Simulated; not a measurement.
**5-layer 1T-IrSSe (AA) in a perpendicular field**

What dipole does a perpendicular field induce in the 5-layer 1T-IrSSe (AA)? A positive field points along +c.

Calculated with an electronic-structure code; plane-wave DFT, PBE-D3(BJ), built-in PAW.

Report form: the programs' logs are mostly left out.

### 1. Set-up

The cell holds 15 atoms: 5 Se, 5 Ir and 5 S. Its edges and angles: a = 3.456 Å, b = 3.456 Å, c = 82.442 Å, α = 90.0°, β = 90.0°, γ = 120.0°. Regions: layer 1: 1T-IrSSe, 3 atoms (1 Se, 1 Ir and 1 S); layer 2: 1T-IrSSe, 3 atoms (1 Se, 1 Ir and 1 S); layer 3: 1T-IrSSe, 3 atoms (1 Se, 1 Ir and 1 S); layer 4: 1T-IrSSe, 3 atoms (1 Se, 1 Ir and 1 S); layer 5: 1T-IrSSe, 3 atoms (1 Se, 1 Ir and 1 S). Vacuum lies along c.

### 2. Relaxing the slab

The starting cell is a guess, so the in-plane lattice and the atoms are relaxed first, with the slab cut off from its images along the normal.

Contents of input.yaml:

```yaml
crystal:
  lattice:
    - [3.455957, 0.0, 0.0]
    - [-1.7279785, 2.9929465564, 0.0]
    - [0.0, 0.0, 82.4422834862]
  atoms:
    - { symbol: Se, position: [0.6666666667, 0.3333333333, 0.3438769379] }
    - { symbol: Ir, position: [0.0, 0.0, 0.3619249669], spin: 1.0 }
    - { symbol: S, position: [0.3333333333, 0.6666666667, 0.3767296997] }
    - { symbol: Se, position: [0.6666666667, 0.3333333333, 0.4137252785] }
    - { symbol: Ir, position: [0.0, 0.0, 0.4317733075], spin: 1.0 }
    - { symbol: S, position: [0.3333333333, 0.6666666667, 0.4465780402] }
    - { symbol: Se, position: [0.6666666667, 0.3333333333, 0.4835736191] }
    - { symbol: Ir, position: [0.0, 0.0, 0.5016216481], spin: 1.0 }
    - { symbol: S, position: [0.3333333333, 0.6666666667, 0.5164263809] }
    - { symbol: Se, position: [0.6666666667, 0.3333333333, 0.5534219598] }
    - { symbol: Ir, position: [0.0, 0.0, 0.5714699887], spin: 1.0 }
    - { symbol: S, position: [0.3333333333, 0.6666666667, 0.5862747215] }
    - { symbol: Se, position: [0.6666666667, 0.3333333333, 0.6232703003] }
    - { symbol: Ir, position: [0.0, 0.0, 0.6413183293], spin: 1.0 }
    - { symbol: S, position: [0.3333333333, 0.6666666667, 0.6561230621] }
  periodic: [true, true, false]
magnetization:
  spin_polarized: true
kpoints:
  mp_grid: { grid: [12, 12, 1] }
hamiltonian:
  xc: pbe
  dispersion: d3bj
scf:
  occupations: { method: fermi_dirac, width: 0.05 }
  convergence: { dr2_threshold: 1.0e-09 }
relax:
  f_tol: 0.004
  max_steps: 90
  cell: {}
output:
  write_potential: true
  write_density: true
  volumetric_format: npy
```

Launch:

```bash
$ dft run input.yaml --threads 4 --pin off --max-ram 12288MiB --backend cpu --events-out ev --progress --plain --runs-dir out
```

Wall time 45 min (4 threads of Arm Neoverse V2, shared host); peak memory 4.3 GiB; 2.9 h of CPU time.

The steps of the relaxation:

```
step  energy less that of the first step (eV)  largest force component (eV/Å)  volume (Å³)
   1                                   0.0000                          0.8385       852.74
   2                                  -0.4270                          0.4345       910.04
   3                                  -0.5577                          0.2206       907.75
   4                                  -0.6705                          0.1218       905.37
   5                                  -0.7689                          0.1261       906.39
   6                                  -0.8837                          0.1203       907.80
   7                                  -1.0008                          0.1126       908.22
   8                                  -1.1020                          0.0721       909.94
   9                                  -1.1762                          0.0498       912.07
  10                                  -1.2142                          0.1727       915.30
  11                                  -1.1965                          0.4076       918.42
  12                                  -1.2244                          0.0224       916.76
  13                                  -1.2256                          0.0173       918.08
  14                                  -1.2256                          0.0034       918.13
 15*                                  -1.2290                          0.0031       918.13
```

Relaxation steps marked * repeat the geometry before them on a plane-wave basis chosen anew for their cell, so energy and pressure can jump there. Relaxation step 11 was tried and not accepted.

Forces are held to the 6 operations that the run works with; a distortion that breaks them can't arise in this run.

```
cell as run  before  after  change
      a (Å)   3.456  3.586  +3.8 %
      b (Å)   3.456  3.586  +3.8 %
```

The atoms that moved most (Å, along periodic axes as changes of fractional coordinates times the final cell, across vacuum about the mean position):

```
atom     dx     dy      dz  length
 S15  0.000  0.000  -1.859   1.859
 Se1  0.000  0.000   1.830   1.830
 Ir2  0.000  0.000   1.760   1.760
Ir14  0.000  0.000  -1.739   1.739
Se13  0.000  0.000  -1.681   1.681
  S3  0.000  0.000   1.656   1.656
 Se4  0.000  0.000   0.977   0.977
 S12  0.000  0.000  -0.970   0.970
```

Numbers from this step:

```yaml
energy_at_zero_smearing: -91542.2150 eV
```

The lattice constant a goes from 3.456 to 3.586 Å.

### 3. Atoms held, field 0, start network

A sawtooth potential applies the field, turning back in the middle of the vacuum. With the dipole correction the typed value is the field outside the slab. The induced dipole is small, so the SCF threshold is tight.

The cell differs from the one that the last finished run ended in (c 82.442 → 40.052 Å).

Contents of input.yaml:

```yaml
crystal:
  lattice:
    - [3.5860137171, 0.0, 0.0]
    - [-1.7930068585, 3.1055789773, 0.0]
    - [0.0, 0.0, 40.0524515022]
  atoms:
    - { symbol: Se, position: [0.6666666667, 0.3333333333, 0.2247053467] }
    - { symbol: Ir, position: [0.0, 0.0, 0.260090463] }
    - { symbol: S, position: [0.3333333333, 0.6666666667, 0.2879702628] }
    - { symbol: Se, position: [0.6666666667, 0.3333333333, 0.3471600973] }
    - { symbol: Ir, position: [0.0, 0.0, 0.3819707221] }
    - { symbol: S, position: [0.3333333333, 0.6666666667, 0.4102656992] }
    - { symbol: Se, position: [0.6666666667, 0.3333333333, 0.4690041312] }
    - { symbol: Ir, position: [0.0, 0.0, 0.5036637653] }
    - { symbol: S, position: [0.3333333333, 0.6666666667, 0.5319875119] }
    - { symbol: Se, position: [0.6666666667, 0.3333333333, 0.5907913511] }
    - { symbol: Ir, position: [0.0, 0.0, 0.6254937673] }
    - { symbol: S, position: [0.3333333333, 0.6666666667, 0.6537327843] }
    - { symbol: Se, position: [0.6666666667, 0.3333333333, 0.7121304214] }
    - { symbol: Ir, position: [0.0, 0.0, 0.7478380902] }
    - { symbol: S, position: [0.3333333333, 0.6666666667, 0.7752946533] }
kpoints:
  mp_grid: { grid: [18, 18, 1] }
  band_path:
    path: [[0, 0, 0], [0.5, 0, 0], [0.33333333, 0.33333333, 0], [0, 0, 0]]
    npoints: 16
hamiltonian:
  xc: pbe
  dispersion: d3bj
scf:
  occupations: { method: fermi_dirac, width: 0.02585 }
  convergence: { dr2_threshold: 1.0e-10 }
efield:
  axis: 3
  dipole_correction: true
  ramp_position: 0.97
  ramp_width: 0.06
  amplitude: 0
output:
  dos: { projected: true, e_range: [-6, 5] }
  bader: true
  write_potential: true
  write_density: true
  volumetric_format: npy
  elf: true
```

Run time: 2.5 min. Hardware: 4 threads; peak memory 2.9 GiB.

Numbers from this step:

```
energy at zero smearing   : -91542.2186 eV
work function, upper face : 5.422 eV
dipole along the normal   : 0.001059 e·Å
```

The electron's electrostatic potential energy less the Fermi level oscillates, so the rows of the table below give means over windows of 4.9 Å about each position, cut where the curve ends. Its maxima inside the range that stand out by 2 % of the span (Å: eV): 13.1: -1.08, 17.9: -1.19, 22.8: -1.19, 27.7: -1.23. Its minima: 10.5: -9.24, 15.4: -9.34, 20.3: -9.37, 25.2: -9.40, 30.1: -9.41.

Running mean over a fixed 2.5 Å (it still follows the layers) of the planar mean; the ramp of the sawtooth is left out. Electron's electrostatic potential energy less the Fermi level against z; means over each step:

```
z (Å)  electron's electrostatic potential energy less the Fermi level (eV)
 5.86                                                                 4.64
10.76                                                                -5.07
15.66                                                                -5.25
20.56                                                                -5.27
25.46                                                                -5.31
30.36                                                                -4.39
35.26                                                                 5.33
```

The density of states has structure finer than the step of the table below, so its rows give means over 0.25 eV, whole bins alone (the curve runs from -6 to 1.99 eV). Peaks (eV: height): -5.480: 25.4, -5.280: 22.6, -4.840: 25.6, -1.560: 26.3, -1.480: 31.2, -1.340: 26.0, -0.320: 21.7.

Table of density of states by energy, zero at the Fermi level; means over each step:

```
energy (eV)  density of states (states/eV a cell)
      -5.75                                  8.44
      -5.50                                  14.9
      -5.25                                  18.7
      -5.00                                  18.1
      -4.75                                  18.1
      -4.50                                  6.89
      -4.25                                  5.69
      -4.00                                  9.62
      -3.75                                  12.4
      -3.50                                  14.2
      -3.25                                  13.3
      -3.00                                  11.5
      -2.75                                  11.1
      -2.50                                  10.8
      -2.25                                  7.72
      -2.00                                  6.82
      -1.75                                  12.3
      -1.50                                  22.9
      -1.25                                  17.0
      -1.00                                  16.6
      -0.75                                  12.1
      -0.50                                  13.4
      -0.25                                  16.2
       0.00                                  9.44
       0.25                                  6.34
       0.50                                  4.99
       0.75                                  3.49
       1.00                                  1.11
       1.25                                     0
       1.50                                     0
       1.75                                  1.15
```

Projected DOS per atom over height of the atomic layer and energy from the Fermi level. Layers: Se Ir S Se Ir S Se Ir S Se Ir S Se Ir S from below.

Ten even steps from '0' (0.00 states/eV) to '9' (3.40 states/eV), each cell a mean:
```
000000010010000
000000000000000
000000000000000
000000000000000
010010010011011
231121121121132
241242242242232
141131141141121
261151151151242
281191191191191
230130130140140
111110111110110
231221121121121
131231231231231
121231232231231
232231221232231
220121221221121
110010000000011
243144143133133
253143243243253
233232233233254
012112112111111
```
Columns: height of the atomic layer (Å) from 9 to 31.1 (not evenly spaced); rows upwards: energy from the Fermi level (eV) from -5.96 to 1.96.

Electronic bands along the path, in eV, zero at the Fermi level:

```
  point  band 95  band 96  band 97  band 98  band 99  band 100  band 101  band 102
      Γ    -0.30    -0.30    -0.04     0.14     0.47      0.84      2.90      2.90
halfway    -0.14    -0.05    -0.05     0.21     0.51      0.81      1.86      2.02
      M    -1.22    -1.17    -1.11    -1.08    -0.91     -0.73      2.50      2.58
halfway    -0.89    -0.53    -0.38    -0.24    -0.16     -0.11      2.18      2.26
      K    -0.48    -0.44    -0.36    -0.19    -0.03      0.07      1.72      1.89
halfway    -0.18     0.09     0.17     0.27     0.43      0.61      1.92      2.11
      Γ    -0.30    -0.30    -0.04     0.14     0.47      0.84      2.90      2.90
```

Valence density in the ca plane at fractional y = 0.000, with atoms of Ir within 0.2 Å of it. It is the smooth field of the valence electrons, not physical close to the nuclei.

Ten steps, logarithmic in the rise over the least value, from '0' (0.0 e/Å³) to '9' (8.9 e/Å³), each cell a mean:
```
00000000000000001258998531000124799963110012
00000000000000012246776421101123577643210112
00000000000000122333444332111233344433211122
00000000000000123333223332212333322333321223
00000000000000123332223332222333322333322233
00000000000000123333333332112233333333221223
00000000000000012334554321111223456543211112
00000000000000011247897521000124689853110012
00000000000000001358999631000124899973110012
```
Columns run along c (16.0 Å, from fractional 0.07 to 0.47 of the cell), rows up along a (3.6 Å). Atoms in or near the plane, at fractional coordinates: Ir at (0.26, 0.00), Ir at (0.38, 0.00).

Electrostatic potential energy in the ca plane at fractional y = 0.000, with atoms of Ir within 0.2 Å of it. With pseudopotentials it is smooth inside the atoms' cores, unlike the true potential.

Values in eV, 5 rows by 16 columns, each cell a mean:
```
 11  11  11  11  11  11  10   7 -34 -30   8  10   5 -39 -25   9
 11  11  11  11  11  11   9   5   1   2   7   8   5   0   2   7
 11  11  11  11  11  11   8   1   6   5   5   7   1   6   5   6
 11  11  11  11  11  11  10   6  -6  -5   8   9   6  -8  -3   8
 11  11  11  11  11  11  10   6 -42 -37   8  10   4 -46 -31   8
```
Columns run along c (16.0 Å, from fractional 0.04 to 0.44 of the cell; values clipped at the 3rd and 97th percentile), rows up along a (3.6 Å). Atoms in or near the plane, at fractional coordinates: Ir at (0.26, 0.00), Ir at (0.38, 0.00).

ELF in the ca plane at fractional y = 0.000, with atoms of Ir within 0.2 Å of it. It is the smooth field of the valence electrons, not physical close to the nuclei.

Ten even steps from '0' (0.00) to '9' (0.70), each cell a mean:
```
00000000000000012358888642000134898974210012
00000000000000123445785342001344478644310024
00000000000013567764344665213677434456521257
00000000000136899874235897325898532479842489
00000000000147999874236897326998532489852489
00000000000125788874335786225788533468731378
00000000000001345654554453102465455445420145
00000000000000012347997432000234689853210013
00000000000000002369769742000135986985310012
```
Columns run along c (16.0 Å, from fractional 0.07 to 0.47 of the cell), rows up along a (3.6 Å). Atoms in or near the plane, at fractional coordinates: Ir at (0.26, 0.00), Ir at (0.38, 0.00).

The work function of the upper face is 5.42 eV.

### 4. Atoms held, field 0.05 V/Å

Changes to input.yaml since step 3:

```diff
@@ -37,6 +37,4 @@
   ramp_width: 0.06
-  amplitude: 0
+  amplitude: 0.05
 output:
-  dos: { projected: true, e_range: [-6, 5] }
-  bader: true
   write_potential: true
@@ -44,2 +42 @@
   volumetric_format: npy
-  elf: true
```

Wall time 2.1 min (4 threads); peak memory 2.5 GiB.

The dipole is 0.0755 e·Å, 0.0744 e·Å from its value without field.

### 5. Single point, field -0.05 V/Å

Changes to input.yaml since step 4:

```diff
@@ -37,3 +37,3 @@
   ramp_width: 0.06
-  amplitude: 0.05
+  amplitude: -0.05
 output:
```

It took 2.1 min on 4 threads; peak memory 2.5 GiB; 8.2 min of CPU time.

The dipole is -0.0734 e·Å, -0.0744 e·Å from its value without field.

### 6. Single point, field 0.1 V/Å

Changes to input.yaml since step 5:

```diff
@@ -37,3 +37,3 @@
   ramp_width: 0.06
-  amplitude: -0.05
+  amplitude: 0.1
 output:
```

Run time: 2.1 min. Hardware: 4 threads; peak memory 2.5 GiB.

The dipole is 0.150 e·Å, 0.149 e·Å from its value without field.

### 7. Atoms held, field 0.2 V/Å

Changes to input.yaml since step 6:

```diff
@@ -37,3 +37,3 @@
   ramp_width: 0.06
-  amplitude: 0.1
+  amplitude: 0.2
 output:
```

Run time: 2.1 min. Hardware: 4 threads; peak memory 2.5 GiB; 8.2 min of CPU time.

The dipole is 0.299 e·Å, 0.298 e·Å from its value without field.

### 8. Single point, field 0.3 V/Å

Changes to input.yaml since step 7:

```diff
@@ -35,6 +35,8 @@
   dipole_correction: true
-  ramp_position: 0.97
-  ramp_width: 0.06
-  amplitude: 0.2
+  ramp_position: 0.967
+  ramp_width: 0.0623
+  amplitude: 0.3
 output:
+  dos: { projected: true, e_range: [-6, 5] }
+  bader: true
   write_potential: true
@@ -42 +44,2 @@
   volumetric_format: npy
+  elf: true
```

Wall time 2.6 min (4 threads); peak memory 2.9 GiB.

The dipole is 0.448 e·Å, 0.447 e·Å from its value without field.

### 9. Response, atoms held

This step: plane-wave DFT, PBE-D3(BJ), built-in PAW; response to a field along the normal, atoms held.

The dipoles give the slope, and the difference of two potentials shows where the field is screened.

Numbers from this step:

* equivalent conductor thickness p/(ε₀AE): 24.19 Å
* distance between the outer atoms: 22.05 Å

Dipole of the cell against applied field:

```
applied field (V/Å)  dipole of the cell (e·Å)
             -0.050                   -0.0734
              0.000                   0.00106
              0.050                    0.0755
              0.100                     0.150
              0.200                     0.299
              0.300                     0.448
```

Local field over the applied field, running mean. From the potentials at -0.05 and 0.05 V/Å; running mean over 2.5 Å. Table of local field over applied field by z:

```
z (Å)  local field over applied field
    6                           0.958
    8                           0.455
   10                          0.0244
   12                         -9.7e-4
   14                         -3.7e-4
   16                         -8.0e-5
   18                          6.7e-4
   20                          2.1e-4
   22                          6.2e-4
   24                          4.1e-4
   26                        -0.00242
   28                        -0.00480
   30                          0.0248
   32                           0.486
   34                           0.973
```

(Continued in part 2 of 2.)

[Logs are printed without paths, hosts, clocks, repeated set-up lines and the standing remarks that a program may print on its own settings, such as how far it seeks lower states.]

[Hosts, paths, dates, database ids (printed as entryN), source tags and the programs' standing remarks are cut or masked in the printed files.]

[Maps of the electrostatic potential energy from the program leave out the sawtooth potential of an applied field or a dipole correction, so their vacuum need not be flat; planar profiles and work functions include it.]

[The density of states shown here was stored with 400 of the rows of the run's finer table, so its peaks can read low, often by over a quarter, or be missed, and its means over a window can be off by a tenth or more.]
